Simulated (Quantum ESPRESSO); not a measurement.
# 1T-SnSSe, 2 layers, AA stacking: a series in the field along the normal, part 3 of 4

Aim: how the results for 1T-SnSSe, 2 layers, AA stacking change with the field along the normal.

Quantum ESPRESSO 7.5; plane-wave DFT, PBE, GBRV ultrasoft pseudopotentials.

So far. Step 2 (Variable-cell relaxation of the reference):  The last row is no step: it is a fresh SCF in the final cell with a new plane-wave basis, +23 meV from the row before, a sign that the cell is biased by the basis (Pulay stress).

**5. Bands along a path, 0 V/Å**

Bands along a path place the edges.

m0.bands.in reads:

```
&control
  prefix = 'm0.bands'
  outdir = './out'
  pseudo_dir = './pseudo'
  calculation = 'bands'
  tefield = .true.
  dipfield = .true.
/
&system
  ibrav = 0
  nat = 6
  ntyp = 3
  ecutwfc = 40
  ecutrho = 200
  occupations = 'smearing'
  smearing = 'fd'
  degauss = 0.002
  edir = 3
  emaxpos = 0.97
  eopreg = 0.04
  eamp = 0.0
  nbnd = 32
/
&electrons
  conv_thr = 1e-07
  mixing_beta = 0.4
  electron_maxstep = 120
  mixing_mode = 'local-TF'
/
ATOMIC_SPECIES
  Se  78.9710  se_pbe_v1.uspp.F.UPF
  Sn  118.7100  sn_pbe_v1.4.uspp.F.UPF
  S   32.0600  s_pbe_v1.4.uspp.F.UPF
CELL_PARAMETERS angstrom
  3.72987848400000 0.00000000000000 0.00000000000000
  -1.86493924200000 3.23016952000000 0.00000000000000
  0.00000000000000 0.00000000000000 24.29574204000000
ATOMIC_POSITIONS crystal
  Se  0.666666666700 0.333333333300 0.314035330300
  Sn  0.000000000000 0.000000000000 0.380919735500
  S   0.333333333300 0.666666666700 0.441390352300
  Se  0.666666666700 0.333333333300 0.560058487900
  Sn  0.000000000000 0.000000000000 0.626892341000
  S   0.333333333300 0.666666666700 0.687364742000
K_POINTS crystal_b
4
  0.0000000000 0.0000000000 0.0000000000 10
  0.5000000000 0.0000000000 0.0000000000 10
  0.3333333333 0.3333333333 0.0000000000 10
  0.0000000000 0.0000000000 0.0000000000 1
```

On the command line:

```sh
> cp -r out/m0.scf.save out/m0.bands.save
> cp out/m0.scf.xml out/m0.bands.xml
> OMP_NUM_THREADS=1 mpirun -n 4 pw.x -nk 4 -in m0.bands.in > m0.bands.out
```

What it wrote:

```text
[banner, memory and clock lines left out]
Program PWSCF v.7.5 starts

          URL

     Presently no symmetry can be used with electric field

     Atomic positions and unit cell read from directory:
     ./out/m0.bands.save/

     G-vector sticks info

     bravais-lattice index     =            0
     lattice parameter (alat)  =       7.0484  a.u.
     unit-cell volume          =    1975.3623 (a.u.)^3
     number of atoms/cell      =            6
     number of atomic types    =            3
     number of electrons       =        52.00
     number of Kohn-Sham states=           32
     kinetic-energy cutoff     =      40.0000  Ry
     charge density cutoff     =     200.0000  Ry
     Exchange-correlation=  SLA  PW   PBX  PBC
                           (   1   4   3   4   0   0   0)

     celldm(1)=   7.048449  celldm(2)=   0.000000  celldm(3)=   0.000000
     celldm(4)=   0.000000  celldm(5)=   0.000000  celldm(6)=   0.000000

     crystal axes: (cart. coord. in units of alat)
               a(1) = (   1.000000   0.000000   0.000000 )
               a(2) = (  -0.500000   0.866025   0.000000 )
               a(3) = (   0.000000   0.000000   6.513816 )

     reciprocal axes: (cart. coord. in units 2 pi/alat)
               b(1) = (  1.000000  0.577350 -0.000000 )
               b(2) = (  0.000000  1.154701  0.000000 )
               b(3) = (  0.000000 -0.000000  0.153520 )

     PseudoPot. # 1 for Se read from file:
     ./pseudo/se_pbe_v1.uspp.F.UPF
     Pseudo is Ultrasoft + core correction, Zval =  6.0
     Generated by new atomic code, or converted to UPF format
     Using radial grid of  877 points,  6 beta functions with:
                l(1) =   0
                l(2) =   0
                l(3) =   1
                l(4) =   1
                l(5) =   2
                l(6) =   2
     Q(r) pseudized with  8 coefficients,  rinner =    1.300   1.300   1.300
                                                       1.300   1.300

     PseudoPot. # 2 for Sn read from file:
     ./pseudo/sn_pbe_v1.4.uspp.F.UPF
     Pseudo is Ultrasoft + core correction, Zval = 14.0
     Generated by new atomic code, or converted to UPF format
     Using radial grid of  891 points,  6 beta functions with:
                l(1) =   0
                l(2) =   0
                l(3) =   1
                l(4) =   1
                l(5) =   2
                l(6) =   2
     Q(r) pseudized with  8 coefficients,  rinner =    1.350   1.350   1.350
                                                       1.350   1.350

     PseudoPot. # 3 for S  read from file:
     ./pseudo/s_pbe_v1.4.uspp.F.UPF
     Pseudo is Ultrasoft + core correction, Zval =  6.0
     Generated by new atomic code, or converted to UPF format
     Using radial grid of  907 points,  6 beta functions with:
                l(1) =   0
                l(2) =   0
                l(3) =   1
                l(4) =   1
                l(5) =   2
                l(6) =   2
     Q(r) pseudized with  8 coefficients,  rinner =    1.300   1.300   1.300
                                                       1.300   1.300

     atomic species   valence    mass     pseudopotential
     Se                6.00    78.97100     Se( 1.00)
     Sn               14.00   118.71000     Sn( 1.00)
     S                 6.00    32.06000     S ( 1.00)

     No symmetry found

   Cartesian axes

     site n.     atom                  positions (alat units)
         1        Se     tau(   1) = (   0.5000000   0.2886751   2.0455684  )
         2        Sn     tau(   2) = (   0.0000000   0.0000000   2.4812411  )
         3        S      tau(   3) = (  -0.0000000   0.5773503   2.8751355  )
         4        Se     tau(   4) = (   0.5000000   0.2886751   3.6481179  )
         5        Sn     tau(   5) = (   0.0000000   0.0000000   4.0834613  )
         6        S      tau(   6) = (  -0.0000000   0.5773503   4.4773674  )

     number of k points=    31  Fermi-Dirac smearing, width (Ry)=  0.0020
                       cart. coord. in units 2pi/alat
        k(    1) = (   0.0000000   0.0000000   0.0000000), wk =   0.0645161
        k(    2) = (   0.0500000   0.0288675   0.0000000), wk =   0.0645161
        k(    3) = (   0.1000000   0.0577350   0.0000000), wk =   0.0645161
        k(    4) = (   0.1500000   0.0866025   0.0000000), wk =   0.0645161
        k(    5) = (   0.2000000   0.1154701   0.0000000), wk =   0.0645161
        k(    6) = (   0.2500000   0.1443376   0.0000000), wk =   0.0645161
        k(    7) = (   0.3000000   0.1732051   0.0000000), wk =   0.0645161
        k(    8) = (   0.3500000   0.2020726   0.0000000), wk =   0.0645161
        k(    9) = (   0.4000000   0.2309401   0.0000000), wk =   0.0645161
        k(   10) = (   0.4500000   0.2598076   0.0000000), wk =   0.0645161
        k(   11) = (   0.5000000   0.2886751   0.0000000), wk =   0.0645161
        k(   12) = (   0.4833333   0.3175426   0.0000000), wk =   0.0645161
        k(   13) = (   0.4666667   0.3464102   0.0000000), wk =   0.0645161
        k(   14) = (   0.4500000   0.3752777   0.0000000), wk =   0.0645161
        k(   15) = (   0.4333333   0.4041452   0.0000000), wk =   0.0645161
        k(   16) = (   0.4166667   0.4330127   0.0000000), wk =   0.0645161
        k(   17) = (   0.4000000   0.4618802   0.0000000), wk =   0.0645161
        k(   18) = (   0.3833333   0.4907477   0.0000000), wk =   0.0645161
        k(   19) = (   0.3666667   0.5196152   0.0000000), wk =   0.0645161
        k(   20) = (   0.3500000   0.5484828   0.0000000), wk =   0.0645161
        k(   21) = (   0.3333333   0.5773503   0.0000000), wk =   0.0645161
        k(   22) = (   0.3000000   0.5196152   0.0000000), wk =   0.0645161
        k(   23) = (   0.2666667   0.4618802   0.0000000), wk =   0.0645161
        k(   24) = (   0.2333333   0.4041452   0.0000000), wk =   0.0645161
        k(   25) = (   0.2000000   0.3464102   0.0000000), wk =   0.0645161
        k(   26) = (   0.1666667   0.2886751   0.0000000), wk =   0.0645161
        k(   27) = (   0.1333333   0.2309401   0.0000000), wk =   0.0645161
        k(   28) = (   0.1000000   0.1732051   0.0000000), wk =   0.0645161
        k(   29) = (   0.0666667   0.1154701   0.0000000), wk =   0.0645161
        k(   30) = (   0.0333333   0.0577350   0.0000000), wk =   0.0645161
        k(   31) = (   0.0000000   0.0000000   0.0000000), wk =   0.0645161

     Dense  grid:    94239 G-vectors     FFT dimensions: (  32,  32, 216)

     Smooth grid:    67487 G-vectors     FFT dimensions: (  30,  30, 192)

     The potential is recalculated from file :
     ./out/m0.bands.save/charge-density

     negative rho (up, down):  2.522E-04 0.000E+00

[...]
k = 0.4500 0.2598 0.0000 (  8452 PWs)   bands (ev):

   -21.1286 -21.0446 -21.0408 -20.9905 -20.9891 -20.9275 -20.8435 -20.8397
   -20.7895 -20.7878 -12.0101 -11.7917 -11.4317 -11.2126  -6.9042  -6.6742
    -4.5165  -4.1659  -2.5768  -2.3431  -2.0936  -1.9759  -0.8678  -0.5459
    -0.3775  -0.0805   1.1063   1.4291   4.2998   4.5894   5.4162   5.8746

          k = 0.5000 0.2887 0.0000 (  8448 PWs)   bands (ev):

   -21.1302 -21.0452 -21.0407 -20.9893 -20.9880 -20.9291 -20.8441 -20.8396
   -20.7883 -20.7867 -11.9178 -11.7022 -11.4466 -11.2309  -6.9763  -6.7492
    -4.5767  -4.2268  -2.5545  -2.3706  -2.1212  -1.9727  -0.8933  -0.5500
    -0.3909  -0.0924   1.0588   1.3857   4.2803   4.5740   5.3879   5.8486

          k = 0.4833 0.3175 0.0000 (  8472 PWs)   bands (ev):

   -21.1296 -21.0449 -21.0414 -20.9896 -20.9881 -20.9285 -20.8437 -20.8402
   -20.7887 -20.7867 -11.9118 -11.6963 -11.4442 -11.2286  -6.9766  -6.7506
    -4.5671  -4.2171  -2.5629  -2.4274  -2.1679  -1.9769  -0.8955  -0.5401
    -0.4229  -0.1365   1.1132   1.4304   4.3429   4.6239   5.4019   5.8018

          k = 0.4667 0.3464 0.0000 (  8468 PWs)   bands (ev):

   -21.1276 -21.0439 -21.0430 -20.9908 -20.9883 -20.9265 -20.8427 -20.8419
   -20.7898 -20.7869 -11.8938 -11.6788 -11.4375 -11.2221  -6.9780  -6.7550
    -4.5383  -4.1879  -2.6129  -2.5611  -2.2800  -2.0062  -0.9024  -0.5524
    -0.4788  -0.2452   1.2599   1.5475   4.5154   4.7621   5.4454   5.7458

          k = 0.4500 0.3753 0.0000 (  8453 PWs)   bands (ev):

   -21.1245 -21.0462 -21.0418 -20.9926 -20.9886 -20.9233 -20.8450 -20.8406
   -20.7916 -20.7873 -11.8645 -11.6503 -11.4273 -11.2123  -6.9815  -6.7628
    -4.4906  -4.1396  -2.7988  -2.6729  -2.3909  -2.0808  -0.9138  -0.6796
    -0.4849  -0.3482   1.4595   1.7016   4.7535   4.9589   5.5160   5.7419

          k = 0.4333 0.4041 0.0000 (  8453 PWs)   bands (ev):

   -21.1203 -21.0501 -21.0392 -20.9950 -20.9891 -20.9191 -20.8490 -20.8381
   -20.7940 -20.7877 -11.8249 -11.6118 -11.4152 -11.2007  -6.9890  -6.7749
    -4.4249  -4.0728  -3.0280  -2.8329  -2.4695  -2.2031  -0.9283  -0.8551
    -0.5260  -0.3728   1.6610   1.8656   4.9775   5.1879   5.5803   5.8483

          k = 0.4167 0.4330 0.0000 (  8459 PWs)   bands (ev):

   -21.1152 -21.0550 -21.0360 -20.9979 -20.9897 -20.9141 -20.8539 -20.8349
   -20.7969 -20.7883 -11.7763 -11.5649 -11.4034 -11.1895  -7.0020  -6.7915
    -4.3421  -3.9887  -3.2551  -3.0119  -2.5643  -2.3534  -1.0406  -0.9318
    -0.5664  -0.3629   1.8055   2.0384   5.1258   5.3635   5.6677   5.8415

          k = 0.4000 0.4619 0.0000 (  8473 PWs)   bands (ev):

   -21.1096 -21.0606 -21.0322 -21.0012 -20.9903 -20.9085 -20.8594 -20.8311
   -20.8001 -20.7889 -11.7206 -11.5114 -11.3949 -11.1816  -7.0213  -6.8125
    -4.2446  -3.8890  -3.4584  -3.1747  -2.7205  -2.5038  -1.1788  -0.9403
    -0.5850  -0.3545   1.8723   2.2075   5.2193   5.3408   5.8266   5.9257

          k = 0.3833 0.4907 0.0000 (  8477 PWs)   bands (ev):

   -21.1036 -21.0666 -21.0280 -21.0047 -20.9910 -20.9024 -20.8655 -20.8269
   -20.8037 -20.7896 -11.6600 -11.4546 -11.3924 -11.1803  -7.0459  -6.8367
    -4.1368  -3.7781  -3.6211  -3.3020  -2.9224  -2.6612  -1.2546  -0.9531
    -0.5842  -0.3547   1.8853   2.3427   5.2544   5.2884   5.9200   6.0969

          k = 0.3667 0.5196 0.0000 (  8477 PWs)   bands (ev):

   -21.0975 -21.0729 -21.0236 -21.0083 -20.9917 -20.8963 -20.8718 -20.8226
   -20.8073 -20.7903 -11.5972 -11.4129 -11.3847 -11.1888  -7.0720  -6.8610
    -4.0318  -3.7275  -3.6668  -3.3787  -3.1294  -2.8336  -1.2692  -0.9793
    -0.5676  -0.3649   1.8717   2.4303   5.2071   5.3161   6.0059   6.1834

          k = 0.3500 0.5485 0.0000 (  8503 PWs)   bands (ev):

   -21.0915 -21.0790 -21.0194 -21.0119 -20.9922 -20.8903 -20.8779 -20.8183
   -20.8109 -20.7908 -11.5357 -11.4315 -11.3356 -11.2088  -7.0932  -6.8806
    -3.9654  -3.7507  -3.5913  -3.3834  -3.3027  -2.9985  -1.2430  -1.0192
    -0.5426  -0.3825   1.8533   2.4735   5.1959   5.3189   6.0804   6.1953

          k = 0.3333 0.5774 0.0000 (  8469 PWs)   bands (ev):

   -21.0872 -21.0834 -21.0158 -21.0152 -20.9924 -20.8857 -20.8825 -20.8148
   -20.8141 -20.7910 -11.4878 -11.4650 -11.3050 -11.2269  -7.1020  -6.8888
    -3.9533  -3.7274  -3.5735  -3.3980  -3.3322  -3.0856  -1.2176  -1.0469
    -0.5279  -0.3939   1.8451   2.4845   5.2050   5.3083   6.1233   6.1773

          k = 0.3000 0.5196 0.0000 (  8465 PWs)   bands (ev):

   -21.0957 -21.0743 -21.0219 -21.0108 -20.9913 -20.8945 -20.8732 -20.8208
   -20.8098 -20.7899 -11.6317 -11.4280 -11.3812 -11.1694  -7.0542  -6.8428
    -3.9958  -3.7700  -3.6120  -3.3783  -3.1637  -2.8335  -1.3322  -0.9376
    -0.5813  -0.3477   1.8846   2.4675   5.1117   5.3979   6.0054   6.2260

          k = 0.2667 0.4619 0.0000 (  8455 PWs)   bands (ev):

   -21.1024 -21.0653 -21.0268 -21.0107 -20.9889 -20.9012 -20.8642 -20.8258
   -20.8095 -20.7876 -11.8715 -11.6559 -11.3487 -11.1308  -6.8940  -6.6843
    -4.0552  -3.7870  -3.5145  -3.2653  -2.7828  -2.4408  -1.4676  -0.8970
    -0.5464  -0.2951   1.9941   2.4590   4.9951   5.4459   5.9390   6.2013

          k = 0.2333 0.4041 0.0000 (  8443 PWs)   bands (ev):

   -21.1048 -21.0585 -21.0299 -21.0127 -20.9886 -20.9037 -20.8574 -20.8288
   -20.8115 -20.7874 -12.1703 -11.9473 -11.3813 -11.1508  -6.6278  -6.4179
    -3.9647  -3.7160  -3.2897  -3.0966  -2.3772  -2.0284  -1.4628  -0.9758
    -0.4049  -0.2613   2.1404   2.4801   4.9680   5.3469   5.9587   6.0976

          k = 0.2000 0.3464 0.0000 (  8431 PWs)   bands (ev):

   -21.1029 -21.0543 -21.0309 -21.0152 -20.9921 -20.9018 -20.8532 -20.8298
   -20.8140 -20.7909 -12.4919 -12.2635 -11.4766 -11.2289  -6.2985  -6.0869
    -3.7038  -3.4678  -3.1223  -2.8424  -1.9887  -1.6376  -1.2706  -0.9758
    -0.3972  -0.1544   2.2883   2.5311   5.0152   5.2666   5.7315   5.9512

          k = 0.1667 0.2887 0.0000 (  8425 PWs)   bands (ev):

   -21.0975 -21.0530 -21.0298 -21.0172 -20.9990 -20.8964 -20.8519 -20.8286
   -20.8159 -20.7978 -12.8037 -12.5717 -11.6147 -11.3494  -5.9802  -5.7526
    -3.3170  -3.0560  -2.8924  -2.5393  -1.6485  -1.2918  -0.9821  -0.8588
    -0.3899  -0.0631   2.4132   2.6204   5.0366   5.1954   5.3880   5.7123

          k = 0.1333 0.2309 0.0000 (  8431 PWs)   bands (ev):

   -21.0901 -21.0547 -21.0268 -21.0190 -21.0070 -20.8891 -20.8536 -20.8257
   -20.8177 -20.8058 -13.0819 -12.8478 -11.7692 -11.4891  -5.7593  -5.4647
    -2.8681  -2.5148  -2.4537  -2.1762  -1.3978  -0.9899  -0.8395  -0.6004
    -0.2181  -0.0234   2.5135   2.7322   4.8940   4.9713   5.1122   5.4865

          k = 0.1000 0.1732 0.0000 (  8397 PWs)   bands (ev):

   -21.0824 -21.0589 -21.0231 -21.0222 -21.0122 -20.8814 -20.8578 -20.8219
   -20.8209 -20.8110 -13.3105 -13.0752 -11.9152 -11.6240  -5.6624  -5.2558
    -2.3379  -1.9265  -1.8722  -1.6978  -1.2723  -0.7509  -0.7026  -0.3293
     0.0009   0.0294   2.5651   2.7849   4.5977   4.7307   4.8250   5.2831

          k = 0.0667 0.1155 0.0000 (  8355 PWs)   bands (ev):

   -21.0760 -21.0642 -21.0277 -21.0183 -21.0136 -20.8750 -20.8632 -20.8263
   -20.8171 -20.8124 -13.4796 -13.2435 -12.0330 -11.7345  -5.6435  -5.1340
    -1.7809  -1.4289  -1.3439  -1.2674  -0.9932  -0.5443  -0.4729  -0.1419
     0.0699   0.2215   2.3902   2.7440   4.1942   4.4087   4.7415   5.1118

          k = 0.0333 0.0577 0.0000 (  8393 PWs)   bands (ev):

   -21.0718 -21.0686 -21.0312 -21.0150 -21.0137 -20.8708 -20.8676 -20.8298
   -20.8138 -20.8125 -13.5831 -13.3467 -12.1090 -11.8064  -5.6517  -5.0776
    -1.5608  -1.0875  -0.9316  -0.8447  -0.6747  -0.4680  -0.0859   0.1219
     0.1453   0.3169   1.9913   2.6217   3.7158   3.9705   4.8836   5.0237

          k = 0.0000 0.0000 0.0000 (  8391 PWs)   bands (ev):

   -21.0703 -21.0703 -21.0324 -21.0137 -21.0137 -20.8694 -20.8694 -20.8310
   -20.8125 -20.8125 -13.6179 -13.3814 -12.1352 -11.8313  -5.6574  -5.0620
    -1.5532  -0.8442  -0.8442  -0.5864  -0.5864  -0.5069   0.1528   0.1528
     0.3316   0.3316   1.7552   2.5309   3.4768   3.7521   4.9426   4.9426

     XML data file, pseudopotentials, collected wavefunctions

                                        0.00s GPU  (     757 calls)
[key lines of the parts left out:]
Dipole field         -0.0004 Ry au,
```

It took 75 s on 4 MPI ranks of Arm Neoverse V1, shared host; peak memory 0.46 GiB.

This step gave:

| Item | Value |
| --- | --- |
| valence top, on the run's zero | 0.3316 eV |
| gap by band count | 0.7272 eV |

Band numbers count within the set of bands kept for display. The electronic bands at the labelled points (eV, zero at the highest filled level of the SCF mesh; v1 is the highest filled band, c1 the lowest empty one):

| point | v4 | v3 | v2 | v1 | c1 | c2 | c3 | c4 |
| --- | --- | --- | --- | --- | --- | --- | --- | --- |
| Γ | -0.18 | -0.18 | 0.00 | 0.00 | 1.42 | 2.20 | 3.15 | 3.42 |
| halfway | -1.37 | -0.60 | -0.44 | -0.18 | 1.67 | 2.09 | 4.04 | 4.47 |
| M | -1.23 | -0.88 | -0.72 | -0.42 | 0.73 | 1.05 | 3.95 | 4.24 |
| halfway | -1.37 | -1.26 | -0.90 | -0.69 | 1.47 | 1.71 | 4.79 | 5.03 |
| K | -1.55 | -1.38 | -0.86 | -0.73 | 1.51 | 2.15 | 4.87 | 4.98 |
| halfway | -1.31 | -1.19 | -0.72 | -0.39 | 2.08 | 2.29 | 4.70 | 4.86 |
| Γ | -0.18 | -0.18 | 0.00 | 0.00 | 1.42 | 2.20 | 3.15 | 3.42 |

Along this path the valence top lies at Γ and the conduction bottom at M.

**6. SCF with pw.x, 0.05 V/Å**

m1.scf.in reads:

```
&control
  prefix = 'm1.scf'
  outdir = './out'
  pseudo_dir = './pseudo'
  calculation = 'scf'
  tprnfor = .true.
  tefield = .true.
  dipfield = .true.
/
&system
  ibrav = 0
  nat = 6
  ntyp = 3
  ecutwfc = 40
  ecutrho = 200
  occupations = 'smearing'
  smearing = 'fd'
  degauss = 0.002
  edir = 3
  emaxpos = 0.97
  eopreg = 0.04
  eamp = 0.00097235
  nbnd = 32
/
&electrons
  conv_thr = 1e-09
  mixing_beta = 0.4
  electron_maxstep = 120
  mixing_mode = 'plain'
  startingpot = 'file'
/
ATOMIC_SPECIES
  Se  78.9710  se_pbe_v1.uspp.F.UPF
  Sn  118.7100  sn_pbe_v1.4.uspp.F.UPF
  S   32.0600  s_pbe_v1.4.uspp.F.UPF
CELL_PARAMETERS angstrom
  3.72987848400000 0.00000000000000 0.00000000000000
  -1.86493924200000 3.23016952000000 0.00000000000000
  0.00000000000000 0.00000000000000 24.29574204000000
ATOMIC_POSITIONS crystal
  Se  0.666666666700 0.333333333300 0.314035330300
  Sn  0.000000000000 0.000000000000 0.380919735500
  S   0.333333333300 0.666666666700 0.441390352300
  Se  0.666666666700 0.333333333300 0.560058487900
  Sn  0.000000000000 0.000000000000 0.626892341000
  S   0.333333333300 0.666666666700 0.687364742000
K_POINTS automatic
  6 6 1 0 0 0
```

On the command line:

```sh
> cp -r out/m0.scf.save out/m1.scf.save
> OMP_NUM_THREADS=1 mpirun -n 4 pw.x -nk 2 -in m1.scf.in > m1.scf.out
```

What it wrote:

```text
[banner, memory and clock lines left out]
Program PWSCF v.7.5 starts
[...]
number of electrons       =        52.00
     number of Kohn-Sham states=           32
     kinetic-energy cutoff     =      40.0000  Ry
     charge density cutoff     =     200.0000  Ry
[...]
number of k points=    20  Fermi-Dirac smearing, width (Ry)=  0.0020
[...]
Dense  grid:    94239 G-vectors     FFT dimensions: (  32,  32, 216)
[...]
The initial density is read from file :
[...]
negative rho (up, down):  2.522E-04 0.000E+00
[...]
Starting wfcs are   34 randomized atomic wfcs
[...]
negative rho (up, down):  2.521E-04 0.000E+00
[...]
estimated scf accuracy    <       0.00594041 Ry
[...]
negative rho (up, down):  2.505E-04 0.000E+00
[...]
estimated scf accuracy    <       0.06687023 Ry
[...]
negative rho (up, down):  2.506E-04 0.000E+00
[...]
estimated scf accuracy    <       0.00000603 Ry
[...]
negative rho (up, down):  2.511E-04 0.000E+00
[...]
estimated scf accuracy    <       0.00000439 Ry
[...]
negative rho (up, down):  2.513E-04 0.000E+00
[...]
estimated scf accuracy    <       0.00000115 Ry
[...]
negative rho (up, down):  2.515E-04 0.000E+00
[...]
estimated scf accuracy    <       0.00000026 Ry
[...]
negative rho (up, down):  2.516E-04 0.000E+00
[...]
estimated scf accuracy    <       0.00000001 Ry
[...]
negative rho (up, down):  2.517E-04 0.000E+00
[...]
estimated scf accuracy    <          4.1E-09 Ry
[...]
negative rho (up, down):  2.518E-04 0.000E+00
[...]
Computed dipole along edir(3) :
        Dipole               -0.0030 Ry au,         -0.0075 Debye
        Dipole field         -0.0000 Ry au,
        E field amplitude [Ha a.u.]:  9.7235E-04
        Potential amp.        0.0874 Ry
        Total length         44.0758 bohr
[...]
the Fermi energy is     0.6993 ev
!    total energy              =    -454.02158511 Ry
     estimated scf accuracy    <          2.6E-10 Ry
     smearing contrib. (-TS)   =      -0.00000002 Ry
     internal energy E=F+TS    =    -454.02158509 Ry
[...]
one-electron contribution =   -1948.65282122 Ry
     hartree contribution      =     992.13693322 Ry
     xc contribution           =    -162.43904368 Ry
     ewald contribution        =     664.93334075 Ry
     electric field correction =       0.00000583 Ry
     convergence has been achieved in   9 iterations
     negative rho (up, down):  2.518E-04 0.000E+00
[...]
Total force =     0.005741     Total SCF correction =     0.000078
[...]
```

It took 49 s on 4 MPI ranks; peak memory 0.48 GiB.

This step gave:

- free energy: -6177.2784 eV
- Fermi energy: 0.6993 eV
- dipole along the normal: -0.001561 e·Å
- valence top, on the run's zero: 0.3510 eV
- conduction bottom, on the run's zero: 1.053 eV
- gap by band count: 0.7022 eV

[end of part 3 of 4]

[Logs are printed without paths, hosts, clocks, repeated set-up lines and the standing remarks that a program may print on its own settings, such as how far it seeks lower states.]

[Hosts, paths, dates, database ids (printed as entryN), source tags and the programs' standing remarks are cut or masked in the printed files.]

[Maps of the electrostatic potential energy from the unnamed code leave out the sawtooth potential of an applied field or a dipole correction, so their vacuum need not be flat; planar profiles and work functions include it.]
